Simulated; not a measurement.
# Random alloy of the zinc-blende GaP-GaAs line, x = 0.75 (64 atoms): from LDA to hybrid functionals

What does exact exchange change in random alloy of the zinc-blende GaP-GaAs line, x = 0.75 (64 atoms)?

Program: an electronic-structure code. Level of theory: Kohn-Sham DFT, PBE, PAW (set soft_2), plane waves. Results are calculated unless marked as measured.

This is a report of a sequence of runs, with most program output left out.

**1. Set-up**

The cell holds 64 atoms: 32 Ga, 8 P and 24 As. Its edges and angles: a = 11.380 Å, b = 11.380 Å, c = 11.380 Å, α = 90.0°, β = 90.0°, γ = 90.0°. It derives from GaP (zinc-blende GaP-GaAs) and GaAs, repeated 2×2×2. Zinc-blende GaP-GaAs: 64 atoms, 24 of 32 P sites given to As at random, cell and internal coordinates interpolated linearly between the end members (Vegard's rule); not relaxed, displaced by a Gaussian of 0.02 Å. Lattice constants are starting values near those of PBE.

Limits known from the start: The host structure and its lattice constant were typed by rule, without a check against the phase diagram. Sampling is at Γ alone, for a cell whose shortest periodic width is 11 Å.

**2. Plane-wave single point**

This run is the reference for what follows, at a cutoff of 420 eV.

input.yaml

```yaml
crystal:
  lattice:
    - [11.38, 0.0, 0.0]
    - [0.0, 11.38, 0.0]
    - [0.0, 0.0, 11.38]
  atoms:
    - { symbol: Ga, position: [0.00285, 0.99892, 0.99907] }
    - { symbol: P, position: [0.12311, 0.12652, 0.12096] }
    - { symbol: Ga, position: [0.00307, 0.24866, 0.25056] }
    - { symbol: As, position: [0.12456, 0.37757, 0.37138] }
    - { symbol: Ga, position: [0.24943, 0.99933, 0.25199] }
    - { symbol: As, position: [0.37307, 0.1247, 0.37346] }
    - { symbol: Ga, position: [0.25007, 0.25102, 0.99807] }
    - { symbol: P, position: [0.37701, 0.37658, 0.12588] }
[... 52 atom lines left out ...]
    - { symbol: Ga, position: [0.74776, 0.50055, 0.75088] }
    - { symbol: As, position: [0.87727, 0.62481, 0.87392] }
    - { symbol: Ga, position: [0.75099, 0.75042, 0.50049] }
    - { symbol: As, position: [0.87487, 0.87704, 0.62565] }
kpoints:
  mp_grid: { grid: [1, 1, 1] }
hamiltonian:
  xc: pbe
scf:
  occupations: { method: fixed }
output:
  forces: true
  stress: true
  populations: true
  dos:
    method: { smearing: { sigma: 0.08 } }
    de: 0.1
    projected: { site_lists: { As: [As], Ga: [Ga], P: [P] } }
  eigenvalues: true
  write_density: true
  write_potential: true
  volumetric_format: npy
```

The run is started by

```console
$ dft run input.yaml --threads 4 --pin off --max-ram 8192MiB --backend cpu --events-out ev --progress --plain --runs-dir out
```

Wall time 20 s (4 threads of Intel Xeon Platinum 8375C at 2.90GHz (Ice Lake), shared host); peak memory 2.3 GiB.

Read from the output:

- free energy: -243666.0647 eV
- free energy per atom: -3807.2823 eV/atom
- SCF cycles: 9
- pressure: 0.09462 GPa
- r.m.s. force component: 0.3119 eV/Å
- longest force: 1.119 eV/Å
- Fermi energy: 7.413 eV
- gap (highest filled to lowest empty level): 0.436 eV
- spilling of the projection: 0.001604

The r.m.s. force component of 0.31 eV/Å and the pressure of 0.095 GPa set the scale for the differences below.

**3. Functional HSE06**

HSE06 mixes in a quarter of exact exchange at short range, which counters self-interaction, at a higher cost.

This step: Kohn-Sham DFT, HSE06, PAW (set soft_2), plane waves.

input.yaml: that of step 2 with these lines changed.

```diff
@@ -10,3 +10,3 @@
 hamiltonian:
-  xc: pbe
+  xc: hse06
 scf:
@@ -22,4 +22 @@
   eigenvalues: true
-  write_density: true
-  write_potential: true
-  volumetric_format: npy
```

It took 6.2 min on 4 threads; peak memory 5.2 GiB; 23 min of CPU time.

The program notes that the exchange threshold is loose for the stress and the SCF threshold is loose for the stress.

Forces differ from the reference by 12 meV/Å r.m.s., 3.8 % of their size; the pressure by -2.1 GPa and the gap by +0.94 eV. It took 6.2 min and 24 cycles; the reference's time can't be set against it, since the two runs asked for unlike analyses.

The run gave:

- free energy: -243716.9066 eV
- free energy per atom: -3808.0767 eV/atom
- SCF cycles: 24
- pressure: -1.965 GPa
- r.m.s. force component: 0.3189 eV/Å
- longest force: 1.142 eV/Å
- Fermi energy: 6.976 eV
- gap (highest filled to lowest empty level): 1.378 eV
- spilling of the projection: 0.001659

Length of the force by element:

```
element  coordination  atoms  mean length of the force (eV/Å)  spread   least   most
     As           all     24                            0.446   0.186   0.103  0.927
     Ga           all     32                            0.598   0.229  0.0948   1.14
      P           all      8                             0.28   0.137   0.137  0.557
```

Löwdin charges by element (they lack the spilled electrons, 0.021 e an atom on average):

```
element  coordination  atoms  mean charge (e)  spread    least    most
     As           all     24          -0.0782   0.004  -0.0892  -0.072
     Ga           all     32            0.126  0.0035    0.120   0.133
      P           all      8          -0.0997  0.0042   -0.107  -0.092
```

Density of states as counts of states in windows of 1 eV (from the Fermi level), total and the larger projections:

```
from (eV)  to (eV)  total  As p  Ga p  Ga s   P p  As s  P s
      -14      -13    2.0   0.0   0.0   0.8   0.0   1.0  0.2
      -13      -12   15.3   0.4   3.1   3.1   0.1   7.6  0.6
      -12      -11   30.2   0.6   6.5   4.2   0.2  14.6  3.5
      -11      -10   16.5   0.0   4.5   0.2   0.0   6.4  5.0
      -10       -8    0.0   0.0   0.0   0.0   0.0   0.0  0.0
       -8       -7    9.6   3.6   0.3   4.8   0.8   0.0  0.0
       -7       -6   16.9   5.7   1.3   7.7   1.9   0.2  0.1
       -6       -5   23.4   7.7   2.3   8.3   2.5   1.9  0.7
       -5       -4   11.8   4.2   0.4   3.6   1.3   1.6  0.6
       -4       -3   48.2  21.4  17.5   1.2   7.3   0.3  0.1
       -3       -2   12.0   5.7   4.1   0.0   2.2   0.0  0.0
       -2       -1   63.3  33.5  17.1   0.0  12.1   0.0  0.0
       -1        0    3.0   1.9   0.5   0.0   0.6   0.0  0.0
        0        1    3.7   2.4   0.5   0.0   0.8   0.0  0.0
        1        2   10.0   0.6   1.9   4.1   0.2   2.1  0.7
        2        3   24.0   3.7   9.3   5.1   1.3   1.4  0.5
        3        4   24.5   4.3   8.6   5.5   1.6   1.9  0.7
        4        5   17.5   2.5   7.8   1.7   0.9   1.5  0.6
```

The curve was stored every 0.10 eV, coarse against its broadening of 0.08 eV, so these counts are rough.

With fixed occupations the program's Fermi level is the highest filled level; weight inside the gap is the broadening of levels at its edges.

Between -26 and -14 eV lie 320 more states.

The stored curve holds about 576 of the 816 electrons; the rest, give or take the few that broadening carries across the Fermi level, lie in deeper levels below its range.

The levels nearest the highest filled one (over half full), pooled over k-points and spins:

```
level less the highest filled one (eV)  occupation
                                 -1.15           2
                                 -1.14           2
                                 -1.10           2
                               -0.0471           2
                               -0.0401           2
                                     0           2
                                  1.38           0
                                  1.77           0
                                  1.79           0
                                  1.79           0
                                  1.82           0
                                  2.15           0
```

**4. Functional r2SCAN (500 eV)**

The meta-GGA r2SCAN uses the kinetic energy density as well as the density and its gradient. Besides, the cutoff goes from 420 to 500 eV.

This step: Kohn-Sham DFT, r2SCAN, PAW (set soft_2), plane waves.

input.yaml: that of step 3 with these lines changed.

```diff
@@ -10,3 +10,3 @@
 hamiltonian:
-  xc: hse06
+  xc: r2scan
 scf:
```

Elapsed: 47 s, on 4 threads; peak memory 4.7 GiB.

Forces differ from the reference by 12 meV/Å r.m.s., 3.8 % of their size; the pressure by -2.6 GPa and the gap by +0.49 eV. It took 47 s and 9 cycles; the reference's time can't be set against it, since the two runs asked for unlike analyses.

**5. Functional LDA**

LDA has no gradient correction and tends to overbind.

This step: Kohn-Sham DFT, LDA, PAW (set soft_2), plane waves.

input.yaml: that of step 4 with these lines changed.

```diff
@@ -10,3 +10,3 @@
 hamiltonian:
-  xc: r2scan
+  xc: lda
 scf:
```

Run time: 16 s. Hardware: 4 threads; peak memory 2.1 GiB.

Forces differ from the reference by 29 meV/Å r.m.s., 9.4 % of their size; the pressure by -4.8 GPa and the gap by -0.23 eV.

**6. Functional PBEsol**

PBEsol restores the gradient expansion of exchange for slowly varying densities and usually gives shorter bonds in solids than PBE.

This step: Kohn-Sham DFT, PBEsol, PAW (set soft_2), plane waves.

input.yaml: that of step 5 with these lines changed.

```diff
@@ -10,3 +10,3 @@
 hamiltonian:
-  xc: lda
+  xc: pbesol
 scf:
```

Elapsed: 16 s, on 4 threads; peak memory 2.3 GiB; 59 s of CPU time.

Forces differ from the reference by 16 meV/Å r.m.s., 5.0 % of their size; the pressure by -2.8 GPa and the gap by -0.076 eV.

**7. The ladder side by side**

Differences are against the plane-wave reference (Kohn-Sham DFT, PBE, PAW (set soft_2), plane waves), whose r.m.s. force component is 0.312 eV/Å. Times are for 4 threads of Intel Xeon Platinum 8375C at 2.90GHz (Ice Lake), shared host. The reference's time includes grids, which some other runs skip.

```
                       run  Δ force, r.m.s. (meV/Å)  share of r.m.s. force (%)  Δ pressure (GPa)  Δ gap (eV)  cycles     time  host memory (GiB)
                 reference                        -                          -                 -           -       9     20 s                2.3
          functional HSE06                     12.0                       3.84             -2.06       0.942      24  6.2 min                5.2
functional r2SCAN (500 eV)                     11.8                       3.80             -2.63       0.487       9     47 s                4.7
            functional LDA                     29.5                       9.44             -4.81      -0.235       8     16 s                2.1
         functional PBEsol                     15.7                       5.04             -2.85     -0.0759       8     16 s                2.3
```

**8. What the reference run shows**

The comparisons rest on this run, so its electronic structure is set out here.

Length of the force by element:

```
element  coordination  atoms  mean length of the force (eV/Å)  spread   least   most
     As           all     24                            0.424   0.178   0.088  0.897
     Ga           all     32                            0.594   0.227  0.0959   1.12
      P           all      8                            0.261   0.128   0.129  0.521
```

Löwdin charges by element (they lack the spilled electrons, 0.020 e an atom on average):

```
element  coordination  atoms  mean charge (e)  spread    least     most
     As           all     24          -0.0383  0.0039  -0.0492  -0.0324
     Ga           all     32           0.0843  0.0027   0.0797   0.0906
      P           all      8          -0.0585  0.0042  -0.0656   -0.051
```

Density of states as counts of states in windows of 1 eV (from the Fermi level), total and the larger projections:

```
from (eV)  to (eV)  total  As p  Ga p  Ga s   P p  As s
      -10       -9   14.9   0.1   3.9   0.4   0.0   4.7
       -9       -7    0.0   0.0   0.0   0.0   0.0   0.0
       -7       -6   26.0   8.7   1.6  12.8   2.5   0.2
       -6       -5   24.0   7.4   2.2   9.0   2.4   2.0
       -5       -4    3.5   1.1   0.1   1.2   0.3   0.6
       -4       -3   56.2  23.7  17.9   4.0   8.0   1.4
       -3       -2   12.3   5.8   4.2   0.0   2.2   0.0
       -2       -1   59.0  30.6  16.2   0.0  11.6   0.0
       -1        0    7.3   4.5   1.5   0.0   1.1   0.0
        0        1    8.3   2.6   1.0   2.1   0.9   1.1
        1        2   20.0   2.9   6.4   4.8   1.0   2.1
        2        3   33.4   6.2  12.1   7.9   2.3   2.1
        3        4   18.0   2.6   8.5   1.5   1.0   1.6
        4        5   40.0  10.1  15.0   4.4   3.9   0.0
```

The curve was stored every 0.10 eV, coarse against its broadening of 0.08 eV, so these counts are rough.

With fixed occupations the program's Fermi level is the highest filled level.

Between -26 and -10 eV lie 369 more states.

The stored curve holds about 576 of the 816 electrons; the rest, give or take the few that broadening carries across the Fermi level, lie in deeper levels below its range.

The levels nearest the highest filled one (over half full), pooled over k-points and spins:

```
level less the highest filled one (eV)  occupation
                                 -1.07           2
                                 -1.06           2
                                 -1.02           2
                               -0.0427           2
                               -0.0363           2
                                     0           2
                                 0.436           0
                                 0.963           0
                                 0.978           0
                                 0.985           0
                                  1.01           0
                                  1.51           0
```

Electrostatic potential energy in the ac plane at fractional y = 0.122, with atoms of P and As within 0.2 Å of it. With pseudopotentials it is smooth inside the atoms' cores, unlike the true potential.

Values in eV, 13 rows by 16 columns, each cell a mean:
```
  9  10  11  10   9  -1  -6   7   9  10  10  10   8   0  -1   6
 10  11  11  11   6 -26 -31  -3  10  11  11  10   3   2   7  -1
 10  11  11  10   8  -3  -8   7  10  10  10   9   7  -1  -2   5
  9   4   2   8   9  10  10  10   9   3   1   7   9  10  10  10
  5 -25 -29   0  10  11  11  10   5  -1   6  -2  10  11  11  11
  7 -11 -15   5  10  11  11  10   7  -2  -2   3  10  11  11  10
  9   9  10  10   9   7   7   9   9   9   9   9   9   7   7   9
 10  11  11  10   5  -2   0   2  10  11  11  10   5  -2   0   1
 10  11  11  10   4  -2   1   1  10  11  11  10   5  -2   1   0
  9  10  10   9   9   6   6   9   9   9   9   9   9   7   6   9
  8 -10 -13   5  10  11  11  10   7  -3  -2   3   9  10  11  10
  5 -26 -30  -1  10  11  11  10   4  -1   5  -1  10  11  11  11
  8   2   1   8  10  10  10   9   8   4   2   7   9  10  10  10
```
Columns run along a (11.4 Å; values clipped at the 3rd and 97th percentile), rows up along c (11.4 Å). Atoms in or near the plane, at fractional coordinates: P at (0.12, 0.12), As at (0.37, 0.37), P at (0.12, 0.63), P at (0.38, 0.87), As at (0.63, 0.13), As at (0.88, 0.37), As at (0.63, 0.63), As at (0.87, 0.87).

(Continued in part 2 of 2.)

[Logs are printed without paths, hosts, clocks, repeated set-up lines and the standing remarks that a program may print on its own settings, such as how far it seeks lower states.]

[Hosts, paths, dates, database ids (printed as entryN), source tags and the programs' standing remarks are cut or masked in the printed files.]
